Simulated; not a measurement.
# The stack of 2H-WSSe under Sc2CCl2 MXene, shifted by a third of the diagonal between two gates, part 3 of 3

Aim: charge, voltage and capacitance of the stack of 2H-WSSe under Sc2CCl2 MXene, shifted by a third of the diagonal in a field-effect set-up.

Plane-wave DFT, PBE-D3(BJ), built-in PAW.

So far. Step 8 (Gated layer, added electrons 10×10¹³ per cm²): Against the uncharged case this takes +5.20 V.

### Step 9. Gated layer, added electrons -10×10¹³ per cm²

Input file input.yaml:

```yaml
crystal:
  lattice:
    - [3.330543111, 0.0, 0.0]
    - [-1.6652715555, 2.8843349426, 0.0]
    - [0.0, 0.0, 54.7572586617]
  atoms:
    - { symbol: Se, position: [0.3333333333, 0.6666666667, 0.3899026453] }
    - { symbol: W, position: [0.0, 0.0, 0.4205714487] }
    - { symbol: S, position: [0.3333333333, 0.6666666667, 0.4479711279] }
    - { symbol: Cl, position: [0.6666666667, 0.3333333333, 0.5029825724] }
    - { symbol: Sc, position: [0.0, 0.0, 0.5338639156] }
    - { symbol: C, position: [0.3333333333, 0.6666666667, 0.5564745196] }
    - { symbol: Sc, position: [0.6666666667, 0.3333333333, 0.5790945591] }
    - { symbol: Cl, position: [0.0, 0.0, 0.6100973547] }
  periodic: [true, true, false]
  symmetry: { detect: true }
total_charge: 0.096064
kpoints:
  mp_grid: { grid: [54, 54, 1] }
  band_path:
    path: [[0, 0, 0], [0.5, 0, 0], [0.33333333, 0.33333333, 0], [0, 0, 0]]
    npoints: 16
hamiltonian:
  xc: pbe
  dispersion: d3bj
scf:
  occupations: { method: fermi_dirac, width: 0.02585 }
  convergence: { dr2_threshold: 1.0e-10 }
output:
  forces: true
  eigenvalues: true
  dos: { projected: true, e_range: [-3, 3], de: 0.01 }
  write_potential: true
  write_density: true
  volumetric_format: npy
  elf: true
external_charges:
  - { charge: 0, barrier: 10, axis: 3, height: 37.907, sigma: 0.25 }
  - { charge: -0.048032, axis: 3, height: 39.407, sigma: 0.5 }
  - { charge: 0, barrier: 10, axis: 3, height: 16.85, sigma: 0.25 }
  - { charge: -0.048032, axis: 3, height: 15.35, sigma: 0.5 }
```

Started as:

```console
dft run input.yaml --threads 4 --pin off --max-ram 12288MiB --backend cpu --events-out ev --progress --plain --runs-dir out
```

Numbers of over 12 decimals in the logs are rounded to 6 here.

Output:

```text
[...]
Crystal: 8 atoms, lattice volume = 526.020 Å³
Basis set: ecut = 420 eV, 10443 PW (Γ), exchange–correlation on 48×48×750 points (8 copies of the dense FFT grid, shifted against one another)
Bands: 46, of which v1, the nominal top of the filled ones, is band 38 counted from 1 (37 counted from 0)
Symmetry: 6 space group operations
[...]
k-points: 271 of 2916 (time reversal used)
[...]
k-point 0: bands = [... 34 lower, -11.2087, -10.0828, -10.0828, -9.9665, -7.5887, -7.5887, -7.4891, -7.4891, ... 4 higher]
  k-point 1: bands = [... 34 lower, -11.2050, -10.0996, -10.0865, -9.9697, -7.5961, -7.5797, -7.4969, -7.4829, ... 4 higher]
  k-point 2: bands = [... 34 lower, -11.1949, -10.1467, -10.0971, -9.9815, -7.6173, -7.5538, -7.5235, -7.4646, ... 4 higher]
  k-point 270: bands = [... 34 lower, -11.7586, -11.7523, -10.8584, -10.3508, -8.9752, -7.1040, -7.0438, -6.6895, ... 4 higher]
[key lines of the parts left out:]
SCF converged after 22 iterations
Free energy (F): -23448.912525 eV
Fermi energy:    -10.106112 eV
```

Wall time 8.3 min (4 threads of Arm Neoverse V1, shared host); peak memory 4.1 GiB; 33 min of CPU time.

The density of states has structure finer than the step of the table below, so its rows give means over 0.2 eV, whole bins alone (the curve runs from -3 to 1.99 eV). Peaks (eV: height): -2.94: 7.67, -2.07: 9.70, -1.90: 9.43, -1.02: 20.0, -0.94: 15.3, -0.86: 13.3, 1.96: 7.03.

Density of states against energy, zero at the Fermi level; means over each step:

| energy (eV) | density of states (states/eV a cell) |
| --- | --- |
| -2.8 | 4.36 |
| -2.6 | 4.70 |
| -2.4 | 4.69 |
| -2.2 | 4.97 |
| -2.0 | 6.89 |
| -1.8 | 6.94 |
| -1.6 | 4.23 |
| -1.4 | 3.72 |
| -1.2 | 2.51 |
| -1.0 | 10.5 |
| -0.8 | 8.22 |
| -0.6 | 3.57 |
| -0.4 | 3.90 |
| -0.2 | 2.36 |
| 0.0 | 1.03 |
| 0.2 | 0.119 |
| 0.4 | 0 |
| 0.6 | 0 |
| 0.8 | 0.518 |
| 1.0 | 0.769 |
| 1.2 | 1.10 |
| 1.4 | 1.34 |
| 1.6 | 1.62 |
| 1.8 | 3.35 |

Against the uncharged case this takes -5.12 V.

### Step 10. The series together

This step: plane-wave DFT, PBE-D3(BJ), built-in PAW; charging by gates.

The potential behind each gate is read from every run and counted from the uncharged case.

Voltage on the gate against the layer's Fermi level, from the uncharged case, mean of the two gates. The gate voltage by added electrons:

| added electrons (10¹³ per cm²) | gate voltage (V) |
| --- | --- |
| -10.00 | -5.12 |
| -3.00 | -1.72 |
| -1.00 | -0.656 |
| 0.00 | 0 |
| 1.00 | 0.664 |
| 3.00 | 1.76 |
| 10.00 | 5.20 |

Charge step over voltage step between neighbouring densities. Total capacitance against added electrons:

| added electrons (10¹³ per cm²) | total capacitance (µF/cm²) |
| --- | --- |
| -6.50 | 3.30 |
| -2.00 | 3.01 |
| -0.50 | 2.44 |
| 0.50 | 2.41 |
| 2.00 | 2.93 |
| 6.50 | 3.25 |

By hand: 10¹³ electrons per cm² are 0.001 e/Å², which by Gauss's law end a field of 0.181 V/Å. At 10×10¹³ holes per cm², shared by two gates, the field towards a gate is 0.905 V/Å, which over the 6 Å from the outer atoms would drop 5.43 V; the run needs 5.12 V.

### Step 11. Varying the input: scf.n_extra_bands = 32

This step: plane-wave DFT, PBE-D3(BJ), built-in PAW.

A run with a changed input: it repeats the earlier run at 1 × 10¹³ added electrons per cm² with scf.n_extra_bands to 32.

input.yaml, the sections that differ from step 9:

```yaml
total_charge: -0.009606
kpoints:
  mp_grid: { grid: [54, 54, 1] }
scf:
  occupations: { method: fermi_dirac, width: 0.02585 }
  convergence: { dr2_threshold: 1.0e-10 }
  n_extra_bands: 32
output:
  forces: true
  eigenvalues: true
  write_potential: true
  write_density: true
  volumetric_format: npy
external_charges:
  - { charge: 0, barrier: 10, axis: 3, height: 37.907, sigma: 0.25 }
  - { charge: 0.004803, axis: 3, height: 39.407, sigma: 0.5 }
  - { charge: 0, barrier: 10, axis: 3, height: 16.85, sigma: 0.25 }
  - { charge: 0.004803, axis: 3, height: 15.35, sigma: 0.5 }
# crystal, hamiltonian: as in step 9
```

Output:

```text
[...]
Crystal: 8 atoms, lattice volume = 526.020 Å³
Basis set: ecut = 420 eV, 10443 PW (Γ), exchange–correlation on 48×48×750 points (8 copies of the dense FFT grid, shifted against one another)
Bands: 71, of which v1, the nominal top of the filled ones, is band 38 counted from 1 (37 counted from 0)
Symmetry: 6 space group operations
[...]
k-points: 271 of 2916 (time reversal used)
[...]
SCF iter   1: F=—  HF=-23455.408205 eV  |F-HF|=—  |Δ(HF+E_count)|=         —  Δρ=4.47e-2  dr2=1.01e2  ethr=3.10e-3  ⟨swp⟩=14.9  Hψ=171421  notcnv=0  defer=4246
[...]
SCF iter  22: F=-23449.681112 eV  HF=-23449.681112 eV  |F-HF|=1.09e-10  |Δ(HF+E_count)|=  9.24e-10  Δρ=9.58e-8  dr2=6.14e-11  ethr=1.00e-12  ⟨swp⟩=34.0  Hψ=255435  notcnv=0
SCF 1 converged in 22 iterations: F = -23449.681112 eV  dr2 = 6.14e-11
[...]
SCF converged after 22 iterations
Free energy (F): -23449.681112 eV
[...]
Internal energy: -23449.680477 eV  (E = F + TS)
E sigma→0 (E₀):  -23449.680795 eV
Entropy (-TS):   -0.000636 eV (-0.079 meV/atom)
Fermi energy:    -4.327436 eV
[...]
--- Forces (eV/Å), atoms and charges each counted from 1 ---
  atom   1  Se     0.00000000    -0.00000000     0.00265773
  atom   2  W      0.00000000     0.00000000    -0.00636372
  atom   3  S     -0.00000000    -0.00000000     0.00499643
  atom   4  Cl     0.00000000     0.00000000    -0.00934696
  atom   5  Sc     0.00000000    -0.00000000     0.01693849
  atom   6  C      0.00000000    -0.00000000     0.00225813
  atom   7  Sc    -0.00000000     0.00000000    -0.02743647
  atom   8  Cl     0.00000000    -0.00000000     0.01664232
  external charge   1     0.00000000     0.00000000     0.00008637
  external charge   2     0.00000000     0.00000000    -0.00021724
  external charge   3     0.00000000     0.00000000    -0.00043097
  external charge   4     0.00000000     0.00000000     0.00021723
  max |Σ_I F_I| component, the external charges' with the atoms': 1.35e-6 eV/Å
--- Band table (eV; the first three rows and the last of 271) ---
  k-point 0: bands = [... 34 lower, -6.1850, -5.0286, -5.0286, -4.7220, -2.4320, -2.4320, -2.4311, -2.3334, ... 29 higher]
  k-point 1: bands = [... 34 lower, -6.1809, -5.0437, -5.0320, -4.7261, -2.4416, -2.4262, -2.4259, -2.3406, ... 29 higher]
  k-point 2: bands = [... 34 lower, -6.1697, -5.0874, -5.0420, -4.7393, -2.4701, -2.4133, -2.4077, -2.3615, ... 29 higher]
  k-point 270: bands = [... 34 lower, -6.6798, -6.6783, -5.7910, -5.1110, -3.7099, -2.0572, -1.8576, -1.5694, ... 29 higher]
```

The job ended after 11 min (4 threads; peak memory 6.6 GiB; 42 min of CPU time).

This step gave:

```yaml
energy_at_zero_smearing: -23449.6808 eV
potential_beyond_the_upper_barrier_and_gate_less_the_barrier_from_the_fermi_level: 4.681 eV
```

```
                                                                                quantity  this run  earlier run  difference
potential beyond the upper barrier and gate, less the barrier, from the Fermi level (eV)     4.681        4.681           0
```

Nothing in the table moves by 0.01 in its unit. The run took 22 SCF cycles against 21.

### Step 12. Varying the input

Another changed input: it repeats the earlier run at 1 × 10¹³ added electrons per cm² with crystal.symmetry from detect: true to detect: false and kpoints.mp_grid.grid from [54, 54, 1] to [18, 18, 1].

input.yaml, as its differences from that of step 11:

```diff
@@ -15,6 +15,6 @@
   periodic: [true, true, false]
-  symmetry: { detect: true }
+  symmetry: { detect: false }
 total_charge: -0.009606
 kpoints:
-  mp_grid: { grid: [54, 54, 1] }
+  mp_grid: { grid: [18, 18, 1] }
 hamiltonian:
@@ -25,3 +25,2 @@
   convergence: { dr2_threshold: 1.0e-10 }
-  n_extra_bands: 32
 output:
```

Output:

```text
[...]
Crystal: 8 atoms, lattice volume = 526.020 Å³
Basis set: ecut = 420 eV, 10443 PW (Γ), exchange–correlation on 48×48×750 points (8 copies of the dense FFT grid, shifted against one another)
Bands: 47, of which v1, the nominal top of the filled ones, is band 38 counted from 1 (37 counted from 0)
Symmetry: 1 space group operations
k-points: 164 of 324 (time reversal used)
[...]
SCF iter   1: F=—  HF=-23455.405992 eV  |F-HF|=—  |Δ(HF+E_count)|=         —  Δρ=4.48e-2  dr2=1.04e2  ethr=3.10e-3  ⟨swp⟩=12.9  Hψ=50460  notcnv=0
[...]
SCF iter  21: F=-23449.681215 eV  HF=-23449.681215 eV  |F-HF|=7.06e-10  |Δ(HF+E_count)|=   2.58e-9  Δρ=8.11e-8  dr2=3.77e-11  ethr=1.00e-12  ⟨swp⟩=10.9  Hψ=51485  notcnv=0
SCF 1 converged in 21 iterations: F = -23449.681215 eV  dr2 = 3.77e-11
[...]
SCF converged after 21 iterations
Free energy (F): -23449.681215 eV
[...]
Internal energy: -23449.680612 eV  (E = F + TS)
E sigma→0 (E₀):  -23449.680914 eV
Entropy (-TS):   -0.000604 eV (-0.075 meV/atom)
Fermi energy:    -4.338977 eV
[...]
--- Forces (eV/Å), atoms and charges each counted from 1 ---
  atom   1  Se     0.00000000    -0.00000000     0.00265498
  atom   2  W     -0.00000001     0.00000000    -0.00636071
  atom   3  S      0.00000000    -0.00000000     0.00499859
  atom   4  Cl     0.00000000     0.00000000    -0.00930416
  atom   5  Sc     0.00000000    -0.00000000     0.01683529
  atom   6  C      0.00000000     0.00000000     0.00225686
  atom   7  Sc    -0.00000001     0.00000000    -0.02733347
  atom   8  Cl    -0.00000000     0.00000000     0.01659828
  external charge   1     0.00000000     0.00000000     0.00008637
  external charge   2     0.00000000     0.00000000    -0.00021724
  external charge   3     0.00000000     0.00000000    -0.00043097
  external charge   4     0.00000000     0.00000000     0.00021723
  max |Σ_I F_I| component, the external charges' with the atoms': 1.05e-6 eV/Å
--- Band table (eV; the first three rows and the last of 164) ---
  k-point 0: bands = [... 34 lower, -6.1850, -5.0287, -5.0287, -4.7220, -2.4320, -2.4320, -2.4311, -2.3334, ... 5 higher]
  k-point 1: bands = [... 34 lower, -6.1543, -5.1554, -5.0579, -4.7632, -2.5158, -2.4141, -2.3791, -2.3779, ... 5 higher]
  k-point 2: bands = [... 34 lower, -6.1115, -5.4503, -5.1292, -4.9126, -2.7389, -2.6279, -2.3990, -2.2701, ... 5 higher]
  k-point 163: bands = [... 34 lower, -6.3344, -5.9400, -5.8481, -5.3254, -4.3218, -2.7676, -2.3809, -1.3657, ... 5 higher]
```

Elapsed: 5.8 min, on 4 threads; peak memory 2.9 GiB.

```
                                                                                quantity  this run  earlier run  difference
potential beyond the upper barrier and gate, less the barrier, from the Fermi level (eV)     4.692        4.681       0.011
```

It moves by +0.0115 eV.

The change shows in the results, which are not taken further.

### Step 13. What came out

| Item | Value |
| --- | --- |
| gap with uncharged gates | 0.287 eV |
| gate voltage at 10×10¹³ holes per cm² | -5.12 V |
| gate voltage at 10×10¹³ electrons per cm² | +5.20 V |
| total capacitance near 6.5×10¹³ holes per cm² | 3.30 µF/cm² |

Putting 10×10¹³ holes per cm² on the layer takes -5.12 V on the gates; how far the Fermi level moves against the bands is taken for single layers without spin and with an even electron count alone. Plates 6 Å apart on both sides would give 2.95 µF/cm² in vacuum; the computed total runs from 2.4 to 3.30 µF/cm². A value over that of the plates means that the screening charge has its centre outside the outer atoms; a low density of states works the other way. Few carriers sample few k-points, so the slopes at the lowest densities depend on the mesh and on the temperature. The gates are charged sheets behind model barriers, not atoms. Spin-orbit coupling is left out, which matters for the bands of elements this heavy. The MXene's terminations sit over the metal atoms of its far layer; the site over carbon or nitrogen, which some compounds prefer, was not run.

[Logs are printed without paths, hosts, clocks, repeated set-up lines and the standing remarks that a program may print on its own settings, such as how far it seeks lower states.]

[Hosts, paths, dates, database ids (printed as entryN), source tags and the programs' standing remarks are cut or masked in the printed files.]

[Maps of the electrostatic potential energy from the program leave out the sawtooth potential of an applied field or a dipole correction, so their vacuum need not be flat; planar profiles and work functions include it.]
